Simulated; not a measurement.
# Ge3F2 (fluorine-terminated (110) film, 3 layers): band gap by G0W0 on PBEsol

Aim: the quasiparticle gap of Ge3F2 (fluorine-terminated (110) film, 3 layers), starting from PBEsol.

Program: an electronic-structure code. Level of theory: PBEsol, then G0W0 on it, plane waves, PAW. Results are calculated unless marked as measured.

Report form: the programs' logs are mostly left out.

**1. Set-up**

The cell holds 10 atoms: 6 Ge and 4 F. Its edges and angles: a = 4.001 Å, b = 5.658 Å, c = 40.700 Å, α = 90.0°, β = 90.0°, γ = 90.0°. It derives from Ge. Vacuum lies along c.

The start is a generated structure, not a measured one. The Coulomb interaction is cut off across the vacuum.

**2. Relaxing the structure**

Gaps follow bond lengths, so the structure is brought to rest first.

This step: DFT, PBEsol, plane waves, PAW; PAW set soft_1.

Input file input.yaml:

```yaml
crystal:
  lattice:
    - [4.000810168, 0.0, 0.0]
    - [0.0, 5.658, 0.0]
    - [0.0, 0.0, 40.7]
  atoms:
    - { symbol: Ge, position: [0.0, 0.0, 0.4508499977] }
    - { symbol: Ge, position: [0.0, 0.75, 0.5] }
    - { symbol: Ge, position: [0.5, 0.5, 0.5] }
    - { symbol: Ge, position: [0.5, 0.25, 0.4508499977] }
    - { symbol: Ge, position: [0.0, 0.0, 0.5491500023] }
    - { symbol: Ge, position: [0.5, 0.25, 0.5491500023] }
    - { symbol: F, position: [0.0, 0.827601046, 0.4169563619] }
    - { symbol: F, position: [0.5, 0.422398954, 0.4169563619] }
    - { symbol: F, position: [0.0, 0.827601046, 0.5830436381] }
    - { symbol: F, position: [0.5, 0.422398954, 0.5830436381] }
  periodic: [true, true, false]
kpoints:
  mp_grid: { grid: [6, 4, 1] }
hamiltonian:
  xc: pbesol
  pseudopotentials: { kind: paw, paw: { folder: soft_1 }, xc_functional: pbe }
scf:
  occupations: { method: fermi_dirac, width: 0.02 }
relax:
  f_tol: 0.02
  max_steps: 100
```

On the command line:

```
> dft run input.yaml --threads 3 --pin off --max-ram 92160MiB --backend cuda --events-out ev --progress --plain --runs-dir out --devices 1 --max-vram 13GiB
```

It took 15 s on 1 × NVIDIA H100 80GB HBM3 (shared by 6 runs) with 3 threads of AMD EPYC 7R13 (Zen 3), shared host; peak memory 1.1 GiB.

Relaxation path:

```csv
step,energy less that of the first step (eV),largest force component (eV/Å)
1,0.0000,1.2820
2,-0.1129,0.5641
3,-0.1513,0.3575
4,-0.1761,0.0286
5,-0.1761,0.0285
6,-0.1766,0.0043
```

Forces are held to the 8 operations that the run works with; a distortion that breaks them can't arise in this run.

The atoms that moved most (Å):

```csv
atom,dx,dy,dz,length
F8,0.000,0.049,-0.009,0.050
F10,0.000,0.049,0.009,0.050
F7,0.000,-0.049,-0.009,0.050
F9,0.000,-0.049,0.009,0.050
Ge4,0.000,-0.018,0.008,0.019
Ge6,0.000,-0.018,-0.008,0.019
Ge1,0.000,0.018,0.008,0.019
Ge5,0.000,0.018,-0.008,0.019
```

**3. Bands along the symmetry lines**

The cheap functional maps the bands first; the places of the edges decide which points the dearer methods must see.

The cell differs from the one that the last finished run ended in (c 40.700 → 36.800 Å).

Input file input.yaml:

```yaml
crystal:
  lattice:
    - [4.000810168, 0.0, 0.0]
    - [0.0, 5.658, 0.0]
    - [0.0, 0.0, 36.8]
  atoms:
    - { symbol: Ge, position: [0.0, 0.0031341128, 0.4458517281] }
    - { symbol: Ge, position: [0.0, 0.7493803981, 0.5] }
    - { symbol: Ge, position: [0.5, 0.5006196019, 0.5] }
    - { symbol: Ge, position: [0.5, 0.2468658872, 0.4458517281] }
    - { symbol: Ge, position: [0.0, 0.0031341128, 0.5541482719] }
    - { symbol: Ge, position: [0.5, 0.2468658872, 0.5541482719] }
    - { symbol: F, position: [0.0, 0.8189139309, 0.4079086255] }
    - { symbol: F, position: [0.5, 0.4310860691, 0.4079086255] }
    - { symbol: F, position: [0.0, 0.8189139309, 0.5920913745] }
    - { symbol: F, position: [0.5, 0.4310860691, 0.5920913745] }
  periodic: [true, true, false]
kpoints:
  mp_grid: { grid: [6, 4, 1] }
  band_path:
    path: [[0, 0, 0], [0.5, 0, 0], [0.5, 0.5, 0], [0, 0.5, 0], [0, 0, 0]]
    npoints: 10
hamiltonian:
  xc: pbesol
  pseudopotentials: { kind: paw, paw: { folder: soft_1 }, xc_functional: pbe }
scf:
  occupations: { method: fermi_dirac, width: 0.02 }
  n_extra_bands: 7
output:
  eigenvalues: true
  forces: true
  stress: true
  write_density: true
  write_potential: true
  elf: true
  volumetric_format: npy
```

It took 10 s on 1 × NVIDIA H100 80GB HBM3 (shared by 6 runs) with 3 threads; peak memory 1.4 GiB.

This step gave:

| Property | Result |
| --- | --- |
| filled bands | 56 |
| gap | 0.5809 eV |
| valence top at | Γ |
| conduction bottom at | k = (0.000, 0.350, 0.000) |
| least direct gap | 0.9390 eV |
| cell height | 36.8 Å |
| thickness between outer atoms | 6.778 Å |
| ionisation potential (top face) | 6.789 eV |
| electron affinity (top face) | 6.208 eV |

The gap is indirect, with the least direct gap 0.36 eV higher.

Electronic bands along the path, in eV, zero at the top of the highest nominally filled band:

| point | band 53 | band 54 | band 55 | band 56 | band 57 | band 58 | band 59 | band 60 |
| --- | --- | --- | --- | --- | --- | --- | --- | --- |
| Γ | -2.15 | -1.78 | -0.76 | 0.00 | 0.94 | 1.22 | 1.78 | 2.15 |
| halfway | -2.72 | -2.07 | -1.83 | -1.62 | 1.20 | 2.27 | 2.45 | 3.63 |
| X | -2.80 | -2.80 | -1.62 | -1.62 | 1.67 | 1.67 | 2.31 | 2.31 |
| halfway | -2.32 | -2.32 | -1.84 | -1.84 | 1.65 | 1.65 | 2.88 | 2.88 |
| S | -2.02 | -2.02 | -1.91 | -1.91 | 1.53 | 1.53 | 3.43 | 3.43 |
| halfway | -2.55 | -2.34 | -1.21 | -1.11 | 1.54 | 2.37 | 2.98 | 3.25 |
| Y | -1.56 | -1.08 | -0.83 | -0.68 | 0.61 | 1.25 | 1.75 | 2.65 |
| halfway | -1.95 | -1.52 | -0.72 | -0.47 | 0.61 | 1.55 | 1.56 | 2.45 |
| Γ | -2.15 | -1.78 | -0.76 | 0.00 | 0.94 | 1.22 | 1.78 | 2.15 |

ELF in the cb plane at fractional x = 0.000, with atoms of Ge and F within 0.2 Å of it. It is the smooth field of the valence electrons, not physical close to the nuclei.

Ten even steps from '0' (0.00) to '9' (0.81), each cell a mean:
```
00000000000000001368874122587668852224788631
00000000000000001489887335896557985337889841
00000000000000001589778436974224796348779841
00000000000000001379998324763433674138999730
00000000000000000147985102554224552016897410
00000000000000000013441001355445531002443100
00000000000000000000000000135554310000000000
00000000000000000000000000012332100000000000
00000000000000000000000000000110000000000000
00000000000000000000000010000000000100000000
00000000000000000000002332100000012332000000
00000000000000000000025654310000135564200000
00000000000000000000135555421001245555310000
00000000000000000000124323542112453234210000
00000000000000000123333252465445642523333210
```
Columns run along c (16.0 Å, from fractional 0.21 to 0.64 of the cell), rows up along b (5.7 Å). Atoms in or near the plane, at fractional coordinates: Ge at (0.45, 0.00), Ge at (0.50, 0.75), Ge at (0.55, 0.00), F at (0.41, 0.82), F at (0.59, 0.82).

Electrostatic potential energy in the cb plane at fractional x = 0.000, with atoms of Ge and F within 0.2 Å of it. With pseudopotentials it is smooth inside the atoms' cores, unlike the true potential.

Ten even steps from '0' (-31 eV) to '9' (0 eV), each cell a mean:
```
99998541011156666620100457999999999999999999
99992001100464113541002001899999999999999999
99980001655641110366563000699999999999999999
99993005888730120267887101899999999999999999
99998779988750110478899868999999999999999999
99999999998874113688999999999999999999999999
99999999998887667888999999999999999999999999
99999999998888888888999999999999999999999999
99999999988888888888899999999999999999999999
99999999888888888888889999999999999999999999
99999998888888888888888999999999999999999999
99999988767788888877677899999999999999999999
99999886322578888763235789999999999999999999
99999873000167888620101689999999999999999999
99999861121057887611210589999999999999999999
```
Columns run along c (16.0 Å, from fractional 0.36 to 0.79 of the cell; values clipped at the 3rd and 97th percentile), rows up along b (5.7 Å). Atoms in or near the plane, at fractional coordinates: Ge at (0.45, 0.00), Ge at (0.50, 0.75), Ge at (0.55, 0.00), F at (0.41, 0.82), F at (0.59, 0.82).

**4. G0W0 on the 4×4×1 mesh**

Now the one-shot GW correction: screening in the RPA, then the self-energy of the levels asked for. This step takes PAW set soft_1 files.

This step: G0W0 on PBEsol, plane waves, PAW; PAW set soft_1.

input.yaml, the sections that differ from step 3:

```yaml
kpoints:
  mp_grid: { grid: [4, 4, 1] }
scf:
  occupations: { method: fixed }
  convergence: { dr2_threshold: 1.0e-10 }
gw:
  n_empty_bands: 1228
  ecut_chi: 75.0
  qp_bands: [v3, c3]
  qp_kpoints: band_edges
  screening: { model: contour_deformation }
# crystal, hamiltonian: as in step 3
# output: removed
```

Run time: 1.8 min. Hardware: 1 × NVIDIA H100 80GB HBM3 (shared by 6 runs) with 3 threads; peak memory 6.9 GiB; 3.2 min of CPU time.

This step gave:

| Property | Result |
| --- | --- |
| bands summed | 1284 |
| plane waves in the screening matrix | 1193 |
| q-points in the mesh | 16 |
| G0W0 gap on the mesh | 1.380 eV |
| k of the valence top | 0, 0, 0 |
| k of the conduction bottom | 0, -0.5, 0 |
| starting gap on the mesh | 0.6067 eV |
| Z at the valence top | 0.6987 |
| Z at the conduction bottom | 0.7027 |
| least direct G0W0 gap on the computed points | 1.865 eV |

The gap on the mesh goes from 0.61 eV to 1.38 eV, a correction of +0.77 eV. Between the two edge states, bare exchange in place of the xc potential would open the gap by 5.32 eV, and correlation takes back 4.54 eV. The start differs from the 0.58 eV found before because this mesh misses an edge.

Limits: finite bands, cutoff and mesh; coarse mesh for a sheet; no spin-orbit coupling. v1 is the top filled band, c1 the lowest empty one. The levels before and after the correction (eV, zero at the valence-band top of each column):

```
           conduction bottom  valence top
Kohn-Sham               0.61         0.00
     G0W0               1.38         0.00
```

```csv
,level,occupation,energy (eV)
Kohn-Sham,Γ v3,2,-1.784
Kohn-Sham,Γ v2,2,-0.759
Kohn-Sham,Γ v1,2,0.000
Kohn-Sham,Γ c1,0,0.939
Kohn-Sham,Γ c2,0,1.216
Kohn-Sham,Γ c3,0,1.771
Kohn-Sham,(0 -0.5 0) v3,2,-1.082
Kohn-Sham,(0 -0.5 0) v2,2,-0.838
Kohn-Sham,(0 -0.5 0) v1,2,-0.681
Kohn-Sham,(0 -0.5 0) c1,0,0.607
Kohn-Sham,(0 -0.5 0) c2,0,1.239
Kohn-Sham,(0 -0.5 0) c3,0,1.747
G0W0,Γ v3,2,-1.787
G0W0,Γ v2,2,-0.842
G0W0,Γ v1,2,0.000
G0W0,Γ c1,0,2.065
G0W0,Γ c2,0,1.865
G0W0,Γ c3,0,2.485
G0W0,(0 -0.5 0) v3,2,-1.195
G0W0,(0 -0.5 0) v2,2,-0.870
G0W0,(0 -0.5 0) v1,2,-0.772
G0W0,(0 -0.5 0) c1,0,1.380
G0W0,(0 -0.5 0) c2,0,2.146
G0W0,(0 -0.5 0) c3,0,2.429
```

How the two edges are built up, in eV (the quasiparticle level is the starting level plus Σx plus Σc less Vxc):

```csv
run,edge,start,Σx,Σc,Vxc,Z,QP
G0W0,valence top,-6.78,-16.74,1.17,-15.21,0.70,-7.14
G0W0,conduction bottom,-6.17,-10.00,-3.38,-13.78,0.70,-5.76
```

The mesh misses an edge: the PBEsol gap is 0.61 eV on it and 0.58 eV over path and its own mesh together. Taking the shift of +0.77 eV as rigid gives 1.35 eV for the zone.

**5. Spin-orbit coupling**

Spin-orbit coupling can split or shift the edges; a non-collinear run measures by how much.

This step: DFT, PBEsol with spin-orbit coupling, plane waves, PAW; PAW set soft_1.

input.yaml: that of step 4 with these lines changed.

```diff
@@ -18,14 +18,28 @@
 kpoints:
-  mp_grid: { grid: [4, 4, 1] }
+  mp_grid: { grid: [6, 4, 1] }
+  band_path:
+    path:
+      - [0.0, 0.0, 0.0]
+      - [0.5, 0.0, 0.0]
+      - [0.5, 0.5, 0.0]
+      - [0.0, 0.5, 0.0]
+      - [0.0, 0.35, 0.0]
+      - [0.0, 0.1, 0.0]
+    npoints: 1
 hamiltonian:
   xc: pbesol
-  pseudopotentials: { kind: paw, paw: { folder: soft_1 }, xc_functional: pbe }
+  pseudopotentials: { kind: paw_fr, paw: { folder: soft_1 }, xc_functional: pbe }
 scf:
-  occupations: { method: fixed }
-  convergence: { dr2_threshold: 1.0e-10 }
-gw:
-  n_empty_bands: 1228
-  ecut_chi: 75.0
-  qp_bands: [v3, c3]
-  qp_kpoints: band_edges
-  screening: { model: contour_deformation }
+  occupations: { method: fermi_dirac, width: 0.02 }
+  n_extra_bands: 14
+magnetization:
+  noncollinear: true
+  spin_orbit: true
+output:
+  eigenvalues: true
+  forces: true
+  stress: true
+  write_density: true
+  write_potential: true
+  elf: true
+  volumetric_format: npy
```

Wall time 12 s (1 × NVIDIA H100 80GB HBM3 (shared by 6 runs) with 3 threads); peak memory 2.3 GiB; 23 s of CPU time.

Numbers from this step:

```yaml
gap: 0.5818 eV
valence_top_at: Γ
conduction_bottom_at: k = (0.000, 0.350, 0.000)
least_direct_gap: 0.9409 eV
cell_height: 36.8 Å
thickness_between_outer_atoms: 6.778 Å
ionisation_potential_top_face: 6.789 eV
electron_affinity_top_face: 6.207 eV
```

The gap is that of PBEsol.

With spin-orbit coupling the PBEsol gap goes from 0.581 eV to 0.582 eV, a change of +0.001 eV, read at the same corners and edge points and on the mesh. Added to the G0W0 gap, 1.354 eV (1.380 eV on the mesh, less 0.026 eV for edges off it), it gives 1.355 eV.

**6. Summary of results**

```json
{"PBEsol gap": "0.58 eV, indirect", "G0W0 gap on the mesh": "1.38 eV, from k = Γ to k = (0.000, -0.500, 0.000)", "G0W0 gap over the zone (rigid shift)": "1.35 eV", "with the spin-orbit change": "1.35 eV", "GW settings": "4×4×1 mesh, 1228 empty bands, screening to 75 eV, PAW set soft_1 files", "known limits": "not at the basis limit; coarse mesh for a sheet"}
```

G0W0 changes the gap by +0.77 eV, from 0.61 eV to 1.38 eV on the mesh: the valence edge shifts by −0.37 eV and the conduction edge by +0.41 eV on the run's own scale; in a sheet such absolute shifts are far from their band limit. Z is 0.70 and 0.70 at the edges. The GW step took 1.8 min, about 10 times the 10 s of the PBEsol step. The run is at finite bands, cutoff and mesh; with a second rung (552 bands and 41 eV gave 1.24 eV, 1284 bands and 75 eV 1.38 eV), a line in one over the bands estimates the limit at 1.49 eV on this mesh. In a film the band edges may be surface states, so its gap need not approach the bulk's. At these cutoffs the gaps of films stand short of the band limit, often by tenths of an eV, while the trend with thickness is less touched. The mesh in the plane is coarse for a sheet; gap and any exciton binding can still move on denser ones.

[Paths, hosts, dates, memory and timing lines, banners, echoed tables and standing remarks are left out of the program output.]

[Logs are printed without paths, hosts, clocks, repeated set-up lines and the standing remarks that a program may print on its own settings, such as how far it seeks lower states.]

[Runs of the session that timed out or met a known fault of the program may be left out.]

[Cells called generated may have been cut or substituted from an entry of the Crystallography Open Database or the Materials Project.]

[Hosts, paths, dates, database ids (printed as entryN), source tags and the programs' standing remarks are cut or masked in the printed files.]
